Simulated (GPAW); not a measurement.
# Polarising 1T-SbSI monolayer with a field along the normal

The dipole of the cell at several fields, atoms fixed. What does the strongest field give, and what length does the slope stand for?

**Method.** GPAW 26.7.0, plane waves (400 eV), PAW setups, PBE, 9×9 mesh, a dipole layer in the vacuum; geometry relaxed without an applied field with GPAW. The cell's area is 14.44 Å², and e/ε0 = 180.95 V Å.

Results, with one row withheld:

| field (V/Å) | dipole (e Å) |
| --- | --- |
| −0.2 | −0.1198 |
| −0.1 | −0.0763 |
| −0.05 | −0.0545 |
| 0.05 | −0.0109 |
| 0.1 | 0.0108 |
| 0.2 | 0.0544 |
| 0.3 | ? |

Q: What is the dipole at 0.3 V/Å?

**Working.** A line through the 6 points has the slope α = 0.436 e Å per V/Å and the intercept p₀ = −0.0327 e Å (r.m.s. residual 2.7e−05). At 0.3 V/Å it gives p = −0.0327 + 0.436 × 0.3 = 0.0979 e Å; the run gives 0.0980 e Å, so the response stays linear to 0.0 % of the induced part. Dividing by ε0 and the area: α/(ε0 A) = 0.436 × 180.95 / 14.44 = 5.46 Å, against 3.45 Å between the outer nuclei. For a gapped layer this length is t(1 − 1/ε), so it fixes ε only once a thickness t is chosen.

Caveats: This is the electronic response alone; ions that move would add to it in polar layers. No run was spin-polarised, so magnetic states weren't tested. Spin-orbit coupling is left out, which matters for the heavier atoms here. Layers with unlike faces were relaxed with their cell in a fully periodic cell without the dipole layer, so their atoms felt a small spurious field.

Measured cost of this study's runs, whether or not they are used above (GPAW, PBE, SbSI, 3 atoms, k-mesh 9×9), all on 1 thread of Intel Xeon Platinum 8375C at 2.90GHz (Ice Lake), shared host:

| run | cutoff | runs | wall time |
| --- | --- | --- | --- |
| relaxation | 600 eV | 1 | 5.8 min |
| whole script | 400 eV | 8 | 15 to 44 s each |
